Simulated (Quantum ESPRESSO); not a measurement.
## FeCo: energy over the lowest, ferro ++ against volume, fitted and tested on a withheld row

System: FeCo, 1 Fe and 1 Co in the cell, space group Pm-3m. From the study “FeCo: magnetism against volume”.

Method: PBE; plane waves with GBRV 1.5 PBE potentials (Quantum ESPRESSO 7.5). Settings shared by all rows: cutoff 544.23 eV, 14×14×14 k-mesh, fermi-dirac occupations, smearing width 0.05 eV. Only a parallel start was run beside the spinless one, so opposed or spiral orders, which may lie lower, are not probed.

Computed values, one withheld:

```tsv
volume (factor)	energy over the lowest, ferro ++ (meV an atom)
0.88	102.6
0.91	49.6
0.94	16.7
0.97	1.1
1	0.0
1.03	10.9
1.06	31.4
1.09	?
1.12	96.0
```

Q: Choose a law, fit it, and give the withheld energy over the lowest, ferro ++ (volume = 1.09 factor).

**Law.** Energy against volume follows the Birch–Murnaghan form, which is a polynomial in the Eulerian strain: third order, a cubic in t = (V/1)^(−2/3) − 1. In symbols, E = c0 + c1 t + c2 t² + c3 t³, with energy over the lowest, ferro ++ in meV an atom.

**Fit.** Least squares on 8 rows gives c0 = 0.052098, c1 = -255.982, c2 = 15164.2 and c3 = 7670.09.

```tsv
volume (factor)	t	computed	fit	computed − fit
0.88	0.088959	102.6	102.69	-0.09
0.91	0.064892	49.6	49.39	0.21
0.94	0.042113	16.7	16.74	-0.04
0.97	0.020514	1.1	1.25	-0.15
1	0	0.0	0.05	-0.05
1.03	-0.019513	10.9	10.76	0.14
1.06	-0.038101	31.4	31.39	0.01
1.12	-0.072769	96.0	96.02	-0.02
```

The slope vanishes at t = 0.008387, so the minimum lies at V = 1 × (1 + t)^(−3/2) = 0.9876. That is the minimum of this magnetic state alone.

**Prediction.** At volume = 1.09 factor, t = -0.055833, so the law predicts 60.28 meV an atom. The computed value is 60.2 meV an atom, 0.08 below the prediction. The row lies between fitted rows, so this is an interpolation. The miss is smaller than the rms residual of the fit, 0.11.

Wall times in the study that this comes from, which may hold more runs than are used here (Quantum ESPRESSO's pw.x, SCF, FeCo, 2 atoms, k-mesh 14×14×14, cutoff 544.2 eV), all on 4 MPI ranks of Arm Neoverse V2, shared host:

| level | runs | wall time |
| --- | --- | --- |
| PBE, spin-polarised | 9 | 25 to 33 s each |
| PBE | 9 | 11 to 14 s each |

[Logs and program files are shortened in this print: banners, set-up blocks, solver, clock and traceback lines can be left out without a mark of their own.]

[Logs are printed without paths, hosts, clocks, repeated set-up lines and the standing remarks that a program may print on its own settings, such as how far it seeks lower states.]

[Hosts, paths, dates, database ids (printed as entryN), source tags and the programs' standing remarks are cut or masked in the printed files.]

[Where a cell is said to come from a database of computed structures, the database is the Materials Project.]
